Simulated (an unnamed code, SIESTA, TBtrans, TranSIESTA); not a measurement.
# Al(111) with the stacking steps - - -: electron transport

A study of how the conductance of Al(111) with the stacking steps - - - changes with the level of theory. The current runs along the third cell vector; the first and last atoms are layers of the leads.

Main program and level: SIESTA 5.4.2, TranSIESTA 5.4.2, TBtrans 5.4.2 and the unnamed code; PBE, numerical atomic orbitals (DZP), PseudoDojo norm-conserving files converted to PSML; other levels are named step by step, in the first sound run; inputs show where later runs differ.

### Step 1. The structure

The cell holds 15 atoms: 15 Al. Cell: a = 2.857 Å, b = 2.857 Å, c = 34.987 Å, α = 90.0°, β = 90.0°, γ = 60.0°. Regions: left electrode layer, 3 atoms (3 Al); scattering region, 9 atoms (9 Al); right electrode layer, 3 atoms (3 Al). The structure's axis is c.

Structure file:

```xyz
15
Lattice="2.8567 0.0000 0.0000 1.4284 2.4740 0.0000 0.0000 0.0000 34.9874" Properties=species:S:1:pos:R:3 pbc="T T T"
Al    0.0000    0.0000    1.1662
Al    1.4284    0.8247    3.4987
Al    2.8567    1.6493    5.8312
Al    0.0000    0.0000    8.1637
Al    1.4284    0.8247   10.4962
Al    2.8567    1.6493   12.8287
Al    1.4284    0.8247   15.1612
Al    0.0000    0.0000   17.4937
Al    2.8567    1.6493   19.8262
Al    0.0000    0.0000   22.1587
Al    1.4284    0.8247   24.4912
Al    2.8567    1.6493   26.8237
Al    0.0000    0.0000   29.1562
Al    1.4284    0.8247   31.4887
Al    2.8567    1.6493   33.8212
```

### Step 2. One principal layer of the lead

First the electrode alone: a periodic run of one principal layer, saved for the self-energies. Its Fermi level is the reference for all that follows.

Contents of ELEC.fdf:

```
SystemLabel ELEC
NumberOfAtoms 3
NumberOfSpecies 1
%block ChemicalSpeciesLabel
  1 13 Al
%endblock ChemicalSpeciesLabel
LatticeConstant 1.0 Ang
%block LatticeVectors
  2.856711 0.000000 0.000000
  1.428356 2.473985 0.000000
  0.000000 0.000000 6.997485
%endblock LatticeVectors
AtomicCoordinatesFormat Ang
%block AtomicCoordinatesAndAtomicSpecies
  0.000000 0.000000 1.166248 1
  1.428356 0.824662 3.498743 1
  2.856711 1.649323 5.831238 1
%endblock AtomicCoordinatesAndAtomicSpecies
XC.Functional GGA
XC.Authors PBE
PAO.BasisSize DZP
PAO.EnergyShift 0.01 Ry
PAO.SplitNorm 0.15
Mesh.Cutoff 250 Ry
ElectronicTemperature 300 K
Spin non-polarized
MaxSCFIterations 200
SCF.MustConverge true
SCF.DM.Tolerance 0.0001
SCF.H.Tolerance 0.001 eV
SCF.Mixer.Method Pulay
SCF.Mixer.Weight 0.05
SCF.Mixer.History 10
WriteMullikenPop 1
%block kgrid.MonkhorstPack
  10 0 0 0.0
  0 10 0 0.0
  0 0 14 0.0
%endblock kgrid.MonkhorstPack
Diag.ParallelOverK true
TS.HS.Save true
TS.DE.Save true
```

Run with:

```console
$ OMP_NUM_THREADS=1 mpirun -n 4 siesta ELEC.fdf > dzp.lead.out
```

The program printed:

```text
[set-up: chosen lines alone; mixer, timer, moment and ruler lines and repeats of a warning are left out throughout]
                           *  WELCOME TO SIESTA  *
reinit: Reading from file ELEC.fdf
reinit: System Label: ELEC
%block PAO.Basis                 # Define Basis set
# WARNING: This information might be incomplete!
Al                    2                    # Species label, number of l-shells
 n=3   0   2                         # n, l, Nzeta
   6.130      4.449
   1.000      1.000
 n=3   1   2 P   1                   # n, l, Nzeta, Polarization, NzetaPol
   7.969      5.883
   1.000      1.000
%endblock PAO.Basis
siesta: System type = bulk
initatomlists: Number of atoms, orbitals, and projectors:      3    39    54
redata: Spin configuration                          = none
redata: Mesh Cutoff                                 =   250.0000 Ry
redata: Max. number of SCF Iter                     =      200
Total number of electrons:     9.000000
siesta: k-grid: Number of k-points = 760
Attempting to read DM from file... Failed...
InitMesh: MESH = 24 x 24 x 72 = 41472
InitMesh: Mesh cutoff (required, used) =   250.000   260.094 Ry
[...]
iscf     Eharris(eV)        E_KS(eV)     FreeEng(eV)     dDmax    Ef(eV) dHmax(eV)
   scf:    1     -180.318969     -188.918706     -188.922115  1.649283 -4.521810  0.068800
   scf:    2     -188.919394     -188.919050     -188.922473  0.001821 -4.523601  0.065170
   scf:    3     -188.924782     -188.921995     -188.925636  0.031038 -4.556494  0.000703
   scf:    4     -188.922000     -188.921998     -188.925637  0.000237 -4.556341  0.000386
   scf:    5     -188.921997     -188.921998     -188.925637  0.000096 -4.556572  0.000046
SCF Convergence by DM+H criterion
max |DM_out - DM_in|         :     0.0000958311
max |H_out - H_in|      (eV) :     0.0000460933
SCF cycle converged after 5 iterations
[...]
siesta: E_KS(eV) =             -188.9220
[...]
Max    0.000001    constrained
[...]
siesta: Final energy (eV):
siesta:  Band Struct. =     -82.033677
siesta:       Kinetic =      69.323179
siesta:       Hartree =       0.282152
siesta:         Edftu =       0.000000
siesta:       Eso     =       0.000000
siesta:    Ext. field =       0.000000
siesta:         Exch. =     -75.419854
siesta:         Corr. =     -12.986042
siesta:     Bulk bias =       0.000000
siesta:   Exch.-corr. =     -88.405896
siesta:  Ion-electron =     -63.379743
siesta:       Ion-ion =    -106.741689
siesta:       Ekinion =       0.000000
siesta: D3 dispersion =       0.000000
siesta:         Total =    -188.921998
siesta:         Fermi =      -4.556572
[...]
WARNING: BASIS_ENTHALPY and BASIS_HARRIS_ENTHALPY files are deprecated. They will be removed in future releases.
[...]
Mulliken Atomic Populations:
Atom #   charge [q] valence [e]  Species
     1     0.000000    3.000000  Al
     2    -0.000000    3.000000  Al
     3    -0.000000    3.000000  Al
--------------------
 Total    -0.000000
[...]
Job completed
Job completed
```

Wall time 9.9 s (4 MPI ranks of Arm Neoverse V1, shared host); peak memory 0.68 GiB.

Numbers from this step:

| Quantity | Value |
| --- | --- |
| free energy | -188.9256 eV |
| Fermi energy | -4.557 eV |
| orbitals | 39 |
| largest coupling past the next principal layer | 1.08e-7 eV |

SIESTA lists orbital radii in bohr. The longest on the lead's atoms, 7.97 bohr, is 4.22 Å, so two such orbitals overlap up to 8.43 Å; the nearest atoms of layers two apart are 9.47 Å apart. The projectors of the pseudopotentials let the Hamiltonian reach a little farther than the overlap.

The open system couples each principal layer to its neighbours alone. The stored Hamiltonian's elements past the next layer are 1.1e-7 eV at most, small enough to leave out.

### Step 3. Self-consistent junction, 0 V, case PBE, DZP

This step: PBE, numerical atomic orbitals (DZP), PseudoDojo norm-conserving files converted to PSML; open system by non-equilibrium Green functions (TranSIESTA 5.4.2).

The scattering region is made self-consistent with the leads attached; the density comes from a contour in the complex plane, and the charge is free to flow in or out.

Contents of DEV.fdf:

```
SystemLabel DEV
NumberOfAtoms 15
NumberOfSpecies 1
%block ChemicalSpeciesLabel
  1 13 Al
%endblock ChemicalSpeciesLabel
LatticeConstant 1.0 Ang
%block LatticeVectors
  2.856711 0.000000 0.000000
  1.428356 2.473985 0.000000
  0.000000 0.000000 34.987426
%endblock LatticeVectors
AtomicCoordinatesFormat Ang
%block AtomicCoordinatesAndAtomicSpecies
  0.000000 0.000000 1.166248 1
  1.428356 0.824662 3.498743 1
  2.856711 1.649323 5.831238 1
  0.000000 0.000000 8.163733 1
  1.428356 0.824662 10.496228 1
  2.856711 1.649323 12.828723 1
  1.428356 0.824662 15.161218 1
  0.000000 0.000000 17.493713 1
  2.856711 1.649323 19.826208 1
  0.000000 0.000000 22.158703 1
  1.428356 0.824662 24.491198 1
  2.856711 1.649323 26.823694 1
  0.000000 0.000000 29.156189 1
  1.428356 0.824662 31.488684 1
  2.856711 1.649323 33.821179 1
%endblock AtomicCoordinatesAndAtomicSpecies
XC.Functional GGA
XC.Authors PBE
PAO.BasisSize DZP
PAO.EnergyShift 0.01 Ry
PAO.SplitNorm 0.15
Mesh.Cutoff 250 Ry
ElectronicTemperature 300 K
Spin non-polarized
MaxSCFIterations 200
SCF.MustConverge true
SCF.DM.Tolerance 0.002
SCF.H.Tolerance 0.03 eV
TS.SCF.DM.Tolerance 0.0001
TS.SCF.H.Tolerance 2.205e-04 Ry
SCF.Mixer.Method Pulay
SCF.Mixer.Weight 0.05
SCF.Mixer.History 10
WriteMullikenPop 1
%block kgrid.MonkhorstPack
  10 0 0 0.0
  0 10 0 0.0
  0 0 2 0.0
%endblock kgrid.MonkhorstPack
%block TS.Elecs
  Left
  Right
%endblock TS.Elecs
%block TS.Elec.Left
  HS ELEC.TSHS
  DM-init bulk
  chemical-potential Left
  semi-inf-direction -A3
  electrode-position 1
  bulk true
  Eta 0.0001 eV
  Out-of-core true
  tbt.Out-of-core false
%endblock TS.Elec.Left
%block TS.Elec.Right
  HS ELEC.TSHS
  DM-init bulk
  chemical-potential Right
  semi-inf-direction +A3
  electrode-position end -1
  bulk true
  Eta 0.0001 eV
  Out-of-core true
  tbt.Out-of-core false
%endblock TS.Elec.Right
%block TS.ChemPots
  Left
  Right
%endblock TS.ChemPots
%block TS.ChemPot.Left
  mu V/2
  contour.eq
    begin
      C-Left
      T-Left
    end
%endblock TS.ChemPot.Left
%block TS.Contour.C-Left
  part circle
  from -30.0 eV + V/2 to -10 kT + V/2
  points 25
  method g-legendre
%endblock TS.Contour.C-Left
%block TS.Contour.T-Left
  part tail
  from prev to inf
  points 10
  method g-fermi
%endblock TS.Contour.T-Left
%block TS.ChemPot.Right
  mu -V/2
  contour.eq
    begin
      C-Right
      T-Right
    end
%endblock TS.ChemPot.Right
%block TS.Contour.C-Right
  part circle
  from -30.0 eV - V/2 to -10 kT - V/2
  points 25
  method g-legendre
%endblock TS.Contour.C-Right
%block TS.Contour.T-Right
  part tail
  from prev to inf
  points 10
  method g-fermi
%endblock TS.Contour.T-Right
TS.Elecs.Neglect.Principal true
TS.Contours.Eq.Pole 2.5 eV
%block TS.Contours.nEq
  neq
%endblock TS.Contours.nEq
%block TS.Contour.nEq.neq
  part line
  from -|V|/2 - 5 kT to |V|/2 + 5 kT
  delta 0.02 eV
  method mid-rule
%endblock TS.Contour.nEq.neq
Diag.ParallelOverK true
SaveElectrostaticPotential true
DM.UseSaveDM true
SolutionMethod transiesta
TS.Voltage 0 eV
TS.SCF.dQ.Converge false
TS.Contours.nEq.Eta 0.005 eV
```

Run with:

```console
$ OMP_NUM_THREADS=1 mpirun -n 4 siesta DEV.fdf > dzp.scf0.out
```

The program printed:

```text
[set-up: chosen lines alone; mixer, timer, moment and ruler lines and repeats of a warning are left out throughout]
                           *  WELCOME TO SIESTA  *
reinit: Reading from file DEV.fdf
reinit: System Label: DEV
# WARNING: This information might be incomplete!
siesta: System type = bulk
initatomlists: Number of atoms, orbitals, and projectors:     15   195   270
redata: Spin configuration                          = none
redata: Mesh Cutoff                                 =   250.0000 Ry
redata: Max. number of SCF Iter                     =      200
Total number of electrons:    45.000000
siesta: k-grid: Number of k-points = 116
Electrode: Left has very few k-points in the semi-infinite direction, at least 20 is recommended.
ts: Voltage                                         =    0.0000 Volts
ts: Electronic temperature                          =  300.000000 K
ts: Solution method                                 =    BTD
ts:           >> Electrodes <<
ts: >> Left
ts:   Semi-infinite direction for electrode         = negative wrt. E3
ts:   Chemical shift                                =    0.000000 eV
ts:   Electronic temperature                        =  300.000000 K
ts:   Bulk H, S in electrode region                 =    T
ts: >> Right
ts:   Semi-infinite direction for electrode         = positive wrt. E3
ts:   Chemical shift                                =    0.000000 eV
ts:   Electronic temperature                        =  300.000000 K
ts:   Bulk H, S in electrode region                 =    T
ts:            >> Residual contour <<
ts:    Number of poles                              =   16
ts:          >> Equilibrium contour <<
 Left principal cell is extending out with 384 elements:
    Atom 3 connects with atom 1
    Orbital 37 connects with orbital 11
    Hamiltonian value: |H(37,6368)|@R=2 =  0.108E-06 eV
    Overlap          :  S(37,6368)|@R=2 =   0.00
 Right principal cell is extending out with 384 elements:
    Atom 1 connects with atom 3
    Orbital 11 connects with orbital 37
    Hamiltonian value: |H(11,9826)|@R=-2 =  0.108E-06 eV
    Overlap          :  S(11,9826)|@R=-2 =   0.00
Attempting to read DM, EDM from TSDE file... Failed...
Attempting to read DM from file... Failed...
transiesta: Initialization run using siesta
InitMesh: MESH = 24 x 24 x 360 = 207360
InitMesh: Mesh cutoff (required, used) =   250.000   260.094 Ry
[...]
iscf     Eharris(eV)        E_KS(eV)     FreeEng(eV)     dDmax    Ef(eV) dHmax(eV)
   scf:    1     -900.189701     -944.115722     -944.133744  1.651513 -4.547764 11.851329
   scf:    2     -867.936269     -921.102061     -921.117694  0.021974 -4.288659 90.478285
   scf:    3     -947.292096     -944.467038     -944.485838  0.017247 -4.527481  5.982844
   scf:    4     -944.588297     -944.550584     -944.569276  0.001728 -4.539436  2.318140
   scf:    5     -944.561835     -944.556620     -944.575380  0.006316 -4.594805  1.969558
   scf:    6     -944.541278     -944.567908     -944.586723  0.018318 -4.780755  1.253626
   scf:    7     -944.575172     -944.576293     -944.595214  0.005073 -4.819064  0.265104
   scf:    8     -944.572106     -944.574959     -944.593907  0.001191 -4.826366  0.726028
   scf:    9     -944.577444     -944.576884     -944.595826  0.000555 -4.832352  0.161681
   scf:   10     -944.568593     -944.574110     -944.593086  0.000941 -4.835191  1.013268
   scf:   11     -944.578029     -944.576577     -944.595523  0.000324 -4.839056  0.449713
   scf:   12     -944.577289     -944.577127     -944.596053  0.000081 -4.840174  0.091225
   scf:   13     -944.577254     -944.577219     -944.596127  0.000141 -4.839416  0.040769
   scf:   14     -944.577230     -944.577227     -944.596132  0.000017 -4.839542  0.001909
SCF Convergence by DM+H criterion
max |DM_out - DM_in|         :     0.0000170977
max |H_out - H_in|      (eV) :     0.0019091450
SCF cycle converged after 14 iterations
[...]
*  WELCOME TO TRANSIESTA  *
[...]
transiesta: Initializing bulk DM in electrodes.
[...]
transiesta: Charge distribution, target =     45.00000
Total charge                  [Q]  :     44.99650
Device                        [D]  :     26.03260
Left                          [E1] :     8.03303
Left                 / device [C1] :     0.96866
Right                         [E2] :     8.03303
Right                / device [C2] :     0.96221
Other                         [O]  :      0.96697
Excess charge                [dQ]  : -3.49767E-03
ts-q:         D        E1        C1        E2        C2         dQ
ts-q:    26.054     8.033     0.976     8.033     0.962  0.246E-01
[...]
iscf     Eharris(eV)        E_KS(eV)     FreeEng(eV)     dDmax    Ef(eV) dHmax(eV)
ts-scf:    1    -1137.132888    -1137.050195    -1137.050195  0.004492 -4.839542  1.364530
ts-q:    25.723     8.033     0.634     8.033     0.958 -0.651E+00
ts-scf:    2    -1107.245083    -1125.405211    -1125.405211  0.164911 -4.839542 25.843533
ts-q:    25.744     8.033     0.923     8.033     0.879 -0.421E+00
ts-scf:    3    -1135.907568    -1133.037423    -1133.037423  0.136970 -4.839542  7.563904
ts-q:    26.171     8.033     1.086     8.033     1.123  0.412E+00
ts-scf:    4    -1146.534944    -1139.142059    -1139.142059  0.107766 -4.839542 20.531675
ts-q:    26.041     8.033     0.980     8.033     0.986  0.406E-01
ts-scf:    5    -1132.842752    -1137.404693    -1137.404693  0.080869 -4.839542  1.347553
ts-q:    26.034     8.033     0.982     8.033     0.970  0.185E-01
ts-scf:    6    -1136.904673    -1137.168344    -1137.168344  0.006498 -4.839542  0.533454
ts-q:    26.029     8.033     0.974     8.033     0.967  0.351E-02
ts-scf:    7    -1136.812972    -1136.993848    -1136.993848  0.002888 -4.839542  0.032519
ts-q:    26.030     8.033     0.974     8.033     0.968  0.517E-02
ts-scf:    8    -1137.041850    -1137.017714    -1137.017714  0.001050 -4.839542  0.145891
ts-q:    26.027     8.033     0.973     8.033     0.966 -0.908E-03
ts-scf:    9    -1136.883754    -1136.951616    -1136.951616  0.000765 -4.839542  0.108462
ts-q:    26.028     8.033     0.973     8.033     0.967  0.125E-02
ts-scf:   10    -1136.999650    -1136.975372    -1136.975372  0.000528 -4.839542  0.100973
ts-q:    26.027     8.033     0.973     8.033     0.966 -0.831E-03
ts-scf:   11    -1136.926694    -1136.951457    -1136.951457  0.000649 -4.839542  0.083792
ts-q:    26.027     8.033     0.973     8.033     0.966 -0.704E-03
ts-scf:   12    -1136.953765    -1136.952596    -1136.952596  0.000192 -4.839542  0.083583
ts-q:    26.027     8.033     0.973     8.033     0.967  0.990E-03
ts-scf:   13    -1136.990557    -1136.971404    -1136.971404  0.000634 -4.839542  0.006395
ts-q:    26.028     8.033     0.973     8.033     0.967  0.118E-02
ts-scf:   14    -1136.974413    -1136.972884    -1136.972884  0.000148 -4.839542  0.011923
ts-q:    26.027     8.033     0.973     8.033     0.967  0.677E-03
ts-scf:   15    -1136.961566    -1136.967290    -1136.967290  0.000185 -4.839542  0.010854
ts-q:    26.027     8.033     0.973     8.033     0.967  0.702E-03
ts-scf:   16    -1136.967482    -1136.967383    -1136.967383  0.000049 -4.839542  0.001206
SCF Convergence by DM+H criterion
max |DM_out - DM_in|         :     0.0000487209
max |H_out - H_in|      (eV) :     0.0012061342
     Q(TS) - Q(dev)          :     0.0007017800
SCF cycle converged after 16 iterations
[...]
siesta: E_KS(eV) =             -944.5506
[...]
Max    0.234599    constrained
[...]
Max    0.124700    constrained
[...]
transiesta: Charge distribution, target =     45.00000
Total charge                  [Q]  :     45.00070
Device                        [D]  :     26.02742
Left                          [E1] :     8.03303
Left                 / device [C1] :     0.97336
Right                         [E2] :     8.03303
Right                / device [C2] :     0.96689
Other                         [O]  :      0.96697
Excess charge                [dQ]  :  7.01780E-04
[...]
siesta: Final energy (eV):
siesta:  Band Struct. =    -421.490458
siesta:       Kinetic =     346.625265
siesta:       Hartree =      -9.972573
siesta:         Edftu =       0.000000
siesta:       Eso     =       0.000000
siesta:    Ext. field =       0.000000
siesta:         Exch. =    -377.101399
siesta:         Corr. =     -64.935172
siesta:     Bulk bias =       0.000000
siesta:   Exch.-corr. =    -442.036572
siesta:  Ion-electron =    -305.464125
siesta:       Ion-ion =    -533.702638
siesta:       Ekinion =       0.000000
siesta: D3 dispersion =       0.000000
siesta:         Total =    -944.550644
ts:         E-dN  =       0.000000
ts:     Band Stru =    -262.763496
ts:       Kinetic =     213.750554
ts:      Ion-elec =    -365.006154
ts:         Total =   -1136.967383
siesta:         Fermi =      -4.839542
siesta: Atomic forces (eV/Ang):
siesta:      1   -0.000000    0.000000   -0.001111
siesta:      2   -0.000001   -0.000000   -0.004885
siesta:      3    0.000000   -0.000001   -0.234599
siesta:      4    0.000000    0.000001    0.078809
siesta:      5   -0.000001   -0.000000   -0.064155
siesta:      6    0.000002    0.000002   -0.026661
siesta:      7   -0.000000   -0.000001    0.124549
siesta:      8   -0.000000   -0.000000   -0.124700
siesta:      9   -0.000001   -0.000000    0.025767
siesta:     10   -0.000000    0.000000    0.064068
siesta:     11   -0.000000   -0.000001   -0.070411
siesta:     12    0.000001    0.000001    0.007905
siesta:     13    0.000000   -0.000001    0.222154
siesta:     14   -0.000001   -0.000000    0.001815
siesta:     15    0.000000    0.000001    0.001453
siesta: ----------------------------------------
siesta:    Tot    0.000000   -0.000000   -0.000001
[...]
WARNING: BASIS_ENTHALPY and BASIS_HARRIS_ENTHALPY files are deprecated. They will be removed in future releases.
[...]
Mulliken Atomic Populations:
Atom #   charge [q] valence [e]  Species
     1     0.000006    2.999994  Al
     2     0.000141    2.999859  Al
     3    -0.003343    3.003343  Al
     4     0.013036    2.986964  Al
     5     0.002138    2.997862  Al
     6    -0.025831    3.025831  Al
     7     0.013539    2.986461  Al
     8     0.013607    2.986393  Al
     9    -0.025731    3.025731  Al
    10     0.001934    2.998066  Al
    11     0.011654    2.988346  Al
    12    -0.001890    3.001890  Al
    13     0.000179    2.999821  Al
    14    -0.000140    3.000140  Al
    15     0.000001    2.999999  Al
--------------------
 Total    -0.000702
[...]
Job completed
Job completed
```

The job ended after 2.1 min (4 MPI ranks; peak memory 1.1 GiB).

Numbers from this step:

- orbitals: 195
- excess charge of the open region: 7.02e-4 e

The open region is not held to a fixed charge; it ends 7.0e-4 electron over neutrality, which is small.

(Part 1 of 4 ends here.)

[Logs are printed without paths, hosts, clocks, repeated set-up lines and the standing remarks that a program may print on its own settings, such as how far it seeks lower states.]

[Hosts, paths, dates, database ids (printed as entryN), source tags and the programs' standing remarks are cut or masked in the printed files.]

[The hand estimate by Mott's formula is printed only where it lies within 25 % of the full integral.]
